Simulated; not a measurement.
# 1T-ZrSSe monolayer in a perpendicular field, part 2 of 4

Aim: how the 1T-ZrSSe monolayer screens a field along its normal, and what the field does to its bands. A positive field points along +c.

Plane-wave DFT, r2SCAN-D4, built-in PAW (the session's first sound run).

So far. Step 2 (Relaxing the slab): The lattice constant a goes from 3.740 to 3.742 Å.

### Step 3. Single point, field 0

A sawtooth potential applies the field, turning back in the middle of the vacuum. With the dipole correction the typed value is the field outside the slab. The induced dipole is small, so the SCF threshold is tight.

The cell differs from the one that the last finished run ended in (c 30.405 → 20.997 Å).

The input, input.yaml:

```yaml
crystal:
  lattice:
    - [3.7420833839, 0.0, 0.0]
    - [-1.8710416919, 3.2407392735, 0.0]
    - [0.0, 0.0, 20.9967795457]
  atoms:
    - { symbol: Se, position: [0.6666666667, 0.3333333333, 0.4286371622] }
    - { symbol: Zr, position: [0.0, 0.0, 0.5055672681] }
    - { symbol: S, position: [0.3333333333, 0.6666666667, 0.5713628378] }
kpoints:
  mp_grid: { grid: [12, 12, 1] }
  band_path:
    path: [[0, 0, 0], [0.5, 0, 0], [0.33333333, 0.33333333, 0], [0, 0, 0]]
    npoints: 16
hamiltonian:
  xc: r2scan
  dispersion: d4
scf:
  occupations: { method: fermi_dirac, width: 0.02585 }
  convergence: { dr2_threshold: 1.0e-10 }
efield:
  axis: 3
  dipole_correction: true
  ramp_position: 0.97
  ramp_width: 0.06
  amplitude: 0
output:
  dos: { projected: true, e_range: [-6, 5] }
  bader: true
  write_potential: true
  write_density: true
  volumetric_format: npy
  elf: true
```

The run is started by

```bash
dft run input.yaml --threads 4 --pin off --max-ram 6144MiB --backend cpu --events-out ev --progress --plain --runs-dir out
```

Numbers of over 12 decimals in the logs are rounded to 6 here.

The log of the run:

```text
[...]
Crystal: 3 atoms, lattice volume = 254.630 Å³
Basis set: ecut = 500 eV, 6461 PW (Γ), exchange–correlation on 120×120×640 points (64 copies of the dense FFT grid, shifted against one another)
Bands: 21, of which v1, the nominal top of the filled ones, is band 17 counted from 1 (16 counted from 0)
Symmetry: 6 space group operations
[...]
k-points: 19 of 144 (time reversal used)
[...]
SCF iter   1: F=—  HF=-10584.166234 eV  |F-HF|=—  |Δ(HF+E_count)|=         —  Δρ=4.68e-3  dr2=1.91e-1  dr2_τ=2.82e-2  ethr=1.77e-3  p=-0.004 e·Å  D=-2.95e-3 V/Å  ΔV_dip=0.06 eV  dr2_dipole=1.12e-2  V_vac-E_F(+/−)=5.51/5.45 eV  ⟨swp⟩=7.7  Hψ=2071  notcnv=0
efield: sawtooth ramp at fractional position 0.9700 (set: `efield.ramp_position`, or a place that a band, a saddle search or an elastic batch's reference lends), width 0.0600; the density the first Hamiltonian is built on has a dipole p = -0.004 e·Å; the dipole correction subtracts the counter field D = -2.95e-3 V/Å, which shifts the + side's vacuum level by +0.06 eV against the − side's; the planar-averaged density in the ramp window peaks in size at 6.6e-6 e/Å³
[...]
SCF iter   2: F=—  HF=-10584.180319 eV  |F-HF|=—  |Δ(HF+E_count)|=   1.41e-2  Δρ=2.80e-3  dr2=9.71e-2  dr2_τ=6.50e-3  ethr=5.61e-4  p=0.035 e·Å  D=2.47e-2 V/Å  ΔV_dip=-0.52 eV  dr2_dipole=2.05e-2  V_vac-E_F(+/−)=5.42/5.93 eV  ⟨swp⟩=4.0  Hψ=912  notcnv=0
[...]
SCF iter  11: F=-10584.168777 eV  HF=-10584.168777 eV  |F-HF|=5.46e-12  |Δ(HF+E_count)|=  2.71e-10  Δρ=4.49e-8  dr2=1.06e-11  dr2_τ=3.06e-13  ethr=1.00e-12  p=0.005 e·Å  D=3.79e-3 V/Å  ΔV_dip=-0.08 eV  dr2_dipole=1.19e-13  V_vac-E_F(+/−)=5.65/5.72 eV  ⟨swp⟩=3.5  Hψ=1078  notcnv=0
SCF 1 converged in 11 iterations: F = -10584.168777 eV  dr2 = 1.06e-11
[...]
NSCF: frozen V_eff on 49 k-points
efield: sawtooth ramp at fractional position 0.9700 (kept from the solve that this one continues, or follows in the run), width 0.0600; the density the first Hamiltonian is built on has a dipole p = 0.005 e·Å; the dipole correction subtracts the counter field D = 3.79e-3 V/Å, which shifts the + side's vacuum level by -0.08 eV against the − side's; the planar-averaged density in the ramp window peaks in size at 9.4e-7 e/Å³
[...]
SCF converged after 11 iterations
Free energy (F): -10584.168777 eV
[...]
Internal energy: -10584.168777 eV  (E = F + TS)
E sigma→0 (E₀):  -10584.168777 eV
Fermi energy:    -1.704453 eV
Dipole field:    D = 0.003788 V/Å  (p = 0.005331 e·Å, saw-weighted, corrected)
Work function:   Φ+ = 5.6451 eV   Φ− = 5.7247 eV
Levels:          The Fermi level and band energies are counted from a zero that moves with the ramp; work functions are not
[...]
--- Band table (eV; the first three rows and the last of 19) ---
  k-point 0: bands = [... 13 lower, -5.2095, -3.3171, -2.2485, -2.2485, -0.6502, -0.6502, 0.2730, 2.9029]
  k-point 1: bands = [... 13 lower, -5.1739, -3.1814, -2.7278, -2.4643, -0.5693, -0.3917, 0.3873, 2.5292]
  k-point 2: bands = [... 13 lower, -5.0876, -3.7594, -2.8873, -2.8454, -0.6202, 0.0950, 0.6436, 2.1232]
  k-point 18: bands = [... 13 lower, -5.5829, -4.4339, -4.2210, -4.1358, 0.0918, 0.6490, 0.9453, 2.7011]
--- Bader charges: 3 sites ---
  site symbol  charge [e]  shift [e]
     0     Se     -0.9984     0.0005
     1     Zr      2.1211     0.0011
     2      S     -1.1228     0.0006
  estimated error of the sums over rays = 6.5e-4 e
```

Run time: 20 s. Hardware: 4 threads of Arm Neoverse V1, shared host; peak memory 1 GiB; 77 s of CPU time.

In the SCF lines HF is the Harris–Foulkes energy and dr2 the Hartree energy of the density residual, in eV; the loop may stop once dr2 is under the threshold and the program's other checks hold. Hψ counts applications of the Hamiltonian.

This step gave:

* gap on the k-mesh: 1.106 eV
* dipole along the normal: 0.005331 e·Å
* gap along the path: 1.106 eV
* smallest direct gap along the path: 1.598 eV
* step between the vacuum levels: -0.07954 eV
* ionisation energy, upper face: 6.189 eV
* electron affinity, upper face: 5.083 eV
* ionisation energy, lower face: 6.269 eV
* gap, the smaller of path and mesh: 1.106 eV

Running mean over a fixed 2.8 Å (it still follows the layers) of the planar mean; the ramp of the sawtooth is left out. Table of electron's electrostatic potential energy less the Fermi level by z:

z (Å), electron's electrostatic potential energy less the Fermi level (eV) and a bar from the least value:
```
      3.0       5.72 ##############################
      3.5       5.72 ##############################
      4.0       5.72 ##############################
      4.5       5.72 ##############################
      5.0       5.72 ##############################
      5.5       5.72 ##############################
      6.0       5.69 ##############################
      6.5       5.56 ##############################
      7.0       4.94 ############################
      7.5       3.67 ##########################
      8.0       2.11 ######################
      8.5       0.25 ##################
      9.0      -2.33 #############
      9.5      -5.44 ######
     10.0      -7.17 ##
     10.5      -7.98 
     11.0      -8.14 
     11.5      -6.99 ##
     12.0      -4.06 #########
     12.5      -0.93 ################
     13.0       1.44 #####################
     13.5       3.52 #########################
     14.0       5.02 ############################
     14.5       5.52 ##############################
     15.0       5.62 ##############################
     15.5       5.64 ##############################
     16.0       5.64 ##############################
     16.5       5.64 ##############################
     17.0       5.65 ##############################
     17.5       5.65 ##############################
     18.0       5.65 ##############################
```

The density of states has structure finer than the step of the table below, so its rows give means over 0.25 eV, whole bins alone (the curve runs from -6 to 2.55 eV). Peaks (eV: height): -4.460: 5.70, -3.930: 9.50, -3.820: 11.1, -3.380: 10.3, -3.270: 7.94, -3.020: 9.34, -1.150: 8.75.

Density of states against energy, zero at the Fermi level of the run, which the smearing sets inside the gap; means over each step:

energy (eV), density of states (states/eV a cell) and a bar:
```
    -5.25        0.0 
    -5.00        0.8 #####
    -4.75        1.4 ##########
    -4.50        2.9 ####################
    -4.25        2.9 ####################
    -4.00        3.8 ###########################
    -3.75        4.0 ############################
    -3.50        3.4 #######################
    -3.25        4.2 #############################
    -3.00        4.3 ##############################
    -2.75        2.6 ##################
    -2.50        1.6 ###########
    -2.25        1.7 ############
    -2.00        3.4 #######################
    -1.75        3.6 #########################
    -1.50        2.6 ##################
    -1.25        2.8 ####################
    -1.00        0.8 #####
    -0.75        0.3 ##
    -0.50        0.0 
    -0.25        0.0 
     0.00        0.0 
     0.25        0.0 
     0.50        0.1 #
     0.75        1.4 ##########
     1.00        2.0 ##############
     1.25        3.0 #####################
     1.50        1.7 ############
     1.75        1.6 ###########
     2.00        1.4 ##########
     2.25        2.7 ###################
```

Projected DOS per atom over height of the atomic layer and energy from the Fermi level. Layers: Se Zr S from below.

Values in states/eV, 22 rows by 3 columns, each cell a mean:
```
0.37 2.44 0.27
0.19 1.05 0.15
0.15 1.26 0.11
0.23 2.21 0.23
0.12 1.08 0.17
0.00 0.05 0.01
0.00 0.00 0.00
0.00 0.00 0.00
0.18 0.04 0.09
1.12 0.16 0.61
1.67 0.30 0.86
2.10 0.40 0.98
0.93 0.27 0.40
1.15 0.53 0.82
1.11 1.00 1.76
0.71 1.30 1.95
1.73 1.18 2.09
0.52 0.76 1.26
0.39 0.61 0.94
0.15 0.21 0.26
0.00 0.00 0.00
0.00 0.00 0.00
```
Columns: height of the atomic layer (Å) from 9 to 12.0 (not evenly spaced); rows upwards: energy from the Fermi level (eV) from -5.96 to 2.5.

The electronic bands at the labelled points (eV, zero at the Fermi level of the run, which the smearing sets inside the gap):

```tsv
point	band 14	band 15	band 16	band 17	band 18	band 19	band 20	band 21
Γ	-3.50	-1.61	-0.54	-0.54	1.05	1.05	1.98	4.61
halfway	-3.30	-2.95	-1.44	-1.23	0.91	2.22	2.58	3.92
M	-3.31	-3.06	-1.97	-1.60	0.56	2.67	2.98	4.88
halfway	-3.20	-2.90	-2.49	-2.03	1.24	2.58	2.77	4.33
K	-3.88	-2.73	-2.52	-2.43	1.80	2.35	2.65	4.41
halfway	-3.50	-2.83	-2.07	-1.26	1.43	1.83	2.85	3.89
Γ	-3.50	-1.61	-0.54	-0.54	1.05	1.05	1.98	4.61
```

The electronic bands as a text plot (rows in eV, shown from -5.1 to 3.8 only):

```
    3.6 |       +
    3.2 |
    2.9 |            ++++++++++++++++++     +++++++++++
    2.5 |       ++++++++++++++++++++++++++++           +++
    2.1 |+++++++ +++                        +++++++       +++++++
    1.8 |      ++                     ++++++++++   ++++++
    1.4 |  ++++                    +++          +++++++++++++++
    1.0 |+++++++++++             ++                          ++++
    0.7 |           +++++++++++++
    0.3 |
   -0.1 |
   -0.5 |**                                                    **
   -0.8 |  ****                                             ****
   -1.2 |   *********                               *********
   -1.6 |******    ************                 ****   **********
   -1.9 |      *        *************        ***    ***  *
   -2.3 |       *                 ** ********    ***   **
   -2.7 |        **                 *************   ***
   -3.0 |          *****************            ****
   -3.4 |************************   ***      ********************
   -3.8 |   *************************  ******  ********  ******
   -4.2 |      ******                **********  ***********
   -4.5 |******      ****            **     *****           *****
   -4.9 |                ************
         Γ                   M           K                      Γ
```

Electrostatic potential energy in the ca plane at fractional y = 0.000, with atoms of Zr within 0.2 Å of it. With pseudopotentials it is smooth inside the atoms' cores, unlike the true potential.

Ten even steps from '0' (-36 eV) to '9' (4 eV), each cell a mean:
```
99999999999999999999861000168999999999999999
99999999999999999999874101478999999999999999
99999999999999999999887555788999999999999999
99999999999999999998888888888999999999999999
99999999999999999988788888888899999999999999
99999999999999999988888888888899999999999999
99999999999999999998888767788999999999999999
99999999999999999999876313578999999999999999
99999999999999999999862000268999999999999999
99999999999999999999850000058999999999999999
```
Columns run along c (16.0 Å, from fractional 0.09 to 0.85 of the cell; values clipped at the 3rd and 97th percentile), rows up along a (3.7 Å). Atoms in or near the plane, at fractional coordinates: Zr at (0.51, 0.00).

Valence density in the ca plane at fractional y = 0.000, with atoms of Zr within 0.2 Å of it. It is the smooth field of the valence electrons, not physical close to the nuclei.

Ten steps, logarithmic in the rise over the least value, from '0' (0.0 e/Å³) to '9' (3.8 e/Å³), each cell a mean:
```
00000000000000000012248999842110000000000000
00000000000000000122346898643210000000000000
00000000000000001233444555443321000000000000
00000000000000001234444333444421000000000000
00000000000000001345544333455432000000000000
00000000000000001244544333444431000000000000
00000000000000001234444444444321000000000000
00000000000000000123345777543211000000000000
00000000000000000112347999742110000000000000
00000000000000000011248999842100000000000000
```
Columns run along c (16.0 Å, from fractional 0.09 to 0.85 of the cell), rows up along a (3.7 Å). Atoms in or near the plane, at fractional coordinates: Zr at (0.51, 0.00).

ELF in the ca plane at fractional y = 0.000, with atoms of Zr within 0.2 Å of it. It is the smooth field of the valence electrons, not physical close to the nuclei.

Ten even steps from '0' (0.00) to '9' (0.79), each cell a mean:
```
00000000000000010179589200000000000000000000
00000000000001233248995123200000000000000000
00000000000024677632322477531000000000000000
00000000000257899862126899863100000000000000
00000000001368999974248999974200000000000000
00000000001358999973137999864100000000000000
00000000000136788742113788742000000000000000
00000000000012456325763245310000000000000000
00000000000000121169998211000000000000000000
00000000000000000178269300000000000000000000
```
Columns run along c (16.0 Å, from fractional 0.16 to 0.92 of the cell), rows up along a (3.7 Å). Atoms in or near the plane, at fractional coordinates: Zr at (0.51, 0.00).

The gap is 1.11 eV, with the valence edge 6.19 eV and the conduction edge 5.08 eV under the upper vacuum level.

### Step 4. Single point, field 0.03 V/Å

Changes to input.yaml since step 3:

```diff
@@ -25,6 +25,4 @@
   ramp_width: 0.06
-  amplitude: 0
+  amplitude: 0.03
 output:
-  dos: { projected: true, e_range: [-6, 5] }
-  bader: true
   write_potential: true
@@ -32,2 +30 @@
   volumetric_format: npy
-  elf: true
```

The log of the run:

```text
[...]
Crystal: 3 atoms, lattice volume = 254.630 Å³
Basis set: ecut = 500 eV, 6461 PW (Γ), exchange–correlation on 120×120×640 points (64 copies of the dense FFT grid, shifted against one another)
Bands: 21, of which v1, the nominal top of the filled ones, is band 17 counted from 1 (16 counted from 0)
Symmetry: 6 space group operations
[...]
--- Band table (eV; the first three rows and the last of 19) ---
  k-point 0: bands = [... 13 lower, -5.2098, -3.3198, -2.2507, -2.2507, -0.6514, -0.6514, 0.2722, 2.9016]
  k-point 1: bands = [... 13 lower, -5.1742, -3.1839, -2.7301, -2.4664, -0.5705, -0.3930, 0.3865, 2.5282]
  k-point 2: bands = [... 13 lower, -5.0878, -3.7616, -2.8900, -2.8477, -0.6213, 0.0936, 0.6424, 2.1227]
  k-point 18: bands = [... 13 lower, -5.5863, -4.4315, -4.2264, -4.1380, 0.0909, 0.6469, 0.9440, 2.6980]
[key lines of the parts left out:]
SCF converged after 11 iterations
Free energy (F): -10584.169083 eV
Fermi energy:    -1.705857 eV
Dipole field:    D = 0.010739 V/Å  (p = 0.015112 e·Å, saw-weighted, corrected)
```

Wall time 13 s (4 threads); peak memory 1 GiB; 51 s of CPU time.

The dipole is 0.0151 e·Å, 0.00978 e·Å from its value without field, and the gap 1.108 eV.

### Step 5. Single point, field -0.03 V/Å

Changes to input.yaml since step 4:

```diff
@@ -25,3 +25,3 @@
   ramp_width: 0.06
-  amplitude: 0.03
+  amplitude: -0.03
 output:
```

The log of the run:

```text
[...]
Crystal: 3 atoms, lattice volume = 254.630 Å³
Basis set: ecut = 500 eV, 6461 PW (Γ), exchange–correlation on 120×120×640 points (64 copies of the dense FFT grid, shifted against one another)
Bands: 21, of which v1, the nominal top of the filled ones, is band 17 counted from 1 (16 counted from 0)
Symmetry: 6 space group operations
[...]
--- Band table (eV; the first three rows and the last of 19) ---
  k-point 0: bands = [... 13 lower, -5.2092, -3.3144, -2.2464, -2.2464, -0.6490, -0.6490, 0.2737, 2.9041]
  k-point 1: bands = [... 13 lower, -5.1737, -3.1791, -2.7254, -2.4622, -0.5681, -0.3905, 0.3880, 2.5300]
  k-point 2: bands = [... 13 lower, -5.0876, -3.7572, -2.8846, -2.8432, -0.6191, 0.0963, 0.6447, 2.1236]
  k-point 18: bands = [... 13 lower, -5.5796, -4.4364, -4.2157, -4.1337, 0.0927, 0.6511, 0.9465, 2.7041]
[key lines of the parts left out:]
SCF converged after 11 iterations
Free energy (F): -10584.168763 eV
Fermi energy:    -1.703114 eV
Dipole field:    D = -0.003162 V/Å  (p = -0.004449 e·Å, saw-weighted, corrected)
```

Elapsed: 13 s, on 4 threads; peak memory 1 GiB.

The dipole is -0.00445 e·Å, -0.00978 e·Å from its value without field, and the gap 1.105 eV.

### Step 6. Atoms held, field 0.15 V/Å

Changes to input.yaml since step 5:

```diff
@@ -25,3 +25,3 @@
   ramp_width: 0.06
-  amplitude: -0.03
+  amplitude: 0.15
 output:
```

The log of the run:

```text
[...]
Crystal: 3 atoms, lattice volume = 254.630 Å³
Basis set: ecut = 500 eV, 6461 PW (Γ), exchange–correlation on 120×120×640 points (64 copies of the dense FFT grid, shifted against one another)
Bands: 21, of which v1, the nominal top of the filled ones, is band 17 counted from 1 (16 counted from 0)
Symmetry: 6 space group operations
[...]
--- Band table (eV; the first three rows and the last of 19) ---
  k-point 0: bands = [... 13 lower, -5.2118, -3.3313, -2.2601, -2.2601, -0.6568, -0.6568, 0.2680, 2.8959]
  k-point 1: bands = [... 13 lower, -5.1760, -3.1944, -2.7404, -2.4758, -0.5762, -0.3988, 0.3823, 2.5226]
  k-point 2: bands = [... 13 lower, -5.0890, -3.7710, -2.9017, -2.8575, -0.6266, 0.0875, 0.6365, 2.1189]
  k-point 18: bands = [... 13 lower, -5.6004, -4.4222, -4.2487, -4.1473, 0.0866, 0.6378, 0.9382, 2.6850]
[key lines of the parts left out:]
SCF converged after 11 iterations
Free energy (F): -10584.173245 eV
Fermi energy:    -1.712106 eV
Dipole field:    D = 0.038549 V/Å  (p = 0.054245 e·Å, saw-weighted, corrected)
```

Wall time 13 s (4 threads); peak memory 1 GiB; 52 s of CPU time.

The dipole is 0.0542 e·Å, 0.0489 e·Å from its value without field, and the gap 1.114 eV.

### Step 7. Atoms held, field 0.25 V/Å

Changes to input.yaml since step 6:

```diff
@@ -25,3 +25,3 @@
   ramp_width: 0.06
-  amplitude: 0.15
+  amplitude: 0.25
 output:
```

The log of the run:

```text
[...]
Crystal: 3 atoms, lattice volume = 254.630 Å³
Basis set: ecut = 500 eV, 6461 PW (Γ), exchange–correlation on 120×120×640 points (64 copies of the dense FFT grid, shifted against one another)
Bands: 21, of which v1, the nominal top of the filled ones, is band 17 counted from 1 (16 counted from 0)
Symmetry: 6 space group operations
[...]
--- Band table (eV; the first three rows and the last of 19) ---
  k-point 0: bands = [... 13 lower, -5.2143, -3.3418, -2.2687, -2.2687, -0.6621, -0.6621, 0.2634, 2.8904]
  k-point 1: bands = [... 13 lower, -5.1783, -3.2040, -2.7497, -2.4844, -0.5817, -0.4044, 0.3778, 2.5155]
  k-point 2: bands = [... 13 lower, -5.0909, -3.7797, -2.9123, -2.8664, -0.6318, 0.0816, 0.6304, 2.1137]
  k-point 18: bands = [... 13 lower, -5.6132, -4.4153, -4.2681, -4.1557, 0.0822, 0.6293, 0.9324, 2.6733]
[key lines of the parts left out:]
SCF converged after 11 iterations
Free energy (F): -10584.180301 eV
Fermi energy:    -1.718102 eV
Dipole field:    D = 0.061739 V/Å  (p = 0.086878 e·Å, saw-weighted, corrected)
```

It took 13 s on 4 threads; peak memory 1 GiB.

The dipole is 0.0869 e·Å, 0.0815 e·Å from its value without field, and the gap 1.119 eV.

### Step 8. Atoms held, field -0.25 V/Å

Changes to input.yaml since step 7:

```diff
@@ -25,4 +25,6 @@
   ramp_width: 0.06
-  amplitude: 0.25
+  amplitude: -0.25
 output:
+  dos: { projected: true, e_range: [-6, 5] }
+  bader: true
   write_potential: true
@@ -30 +32,2 @@
   volumetric_format: npy
+  elf: true
```

The log of the run:

```text
[...]
Crystal: 3 atoms, lattice volume = 254.630 Å³
Basis set: ecut = 500 eV, 6461 PW (Γ), exchange–correlation on 120×120×640 points (64 copies of the dense FFT grid, shifted against one another)
Bands: 21, of which v1, the nominal top of the filled ones, is band 17 counted from 1 (16 counted from 0)
Symmetry: 6 space group operations
[...]
k-point 2: bands = [... 13 lower, -5.0893, -3.7435, -2.8670, -2.8289, -0.6131, 0.1039, 0.6502, 2.1212]
  k-point 18: bands = [... 13 lower, -5.5579, -4.4567, -4.1786, -4.1195, 0.0968, 0.6641, 0.9534, 2.7237]
--- Bader charges: 3 sites ---
  site symbol  charge [e]  shift [e]
     0     Se     -0.9853     0.0005
     1     Zr      2.1200     0.0011
     2      S     -1.1347     0.0006
  estimated error of the sums over rays = 5.9e-4 e
[key lines of the parts left out:]
SCF converged after 10 iterations
Free energy (F): -10584.177631 eV
Fermi energy:    -1.695223 eV
Dipole field:    D = -0.054129 V/Å  (p = -0.076169 e·Å, saw-weighted, corrected)
```

It took 19 s on 4 threads; peak memory 1 GiB.

The dipole is -0.0762 e·Å, -0.0815 e·Å from its value without field, and the gap 1.093 eV.

[end of part 2 of 4]

[Logs are printed without paths, hosts, clocks, repeated set-up lines and the standing remarks that a program may print on its own settings, such as how far it seeks lower states.]

[Hosts, paths, dates, database ids (printed as entryN), source tags and the programs' standing remarks are cut or masked in the printed files.]

[Maps of the electrostatic potential energy from the program leave out the sawtooth potential of an applied field or a dipole correction, so their vacuum need not be flat; planar profiles and work functions include it.]

[The density of states shown here was stored with 400 of the rows of the run's finer table, so its peaks can read low, often by over a quarter, or be missed, and its means over a window can be off by a tenth or more.]
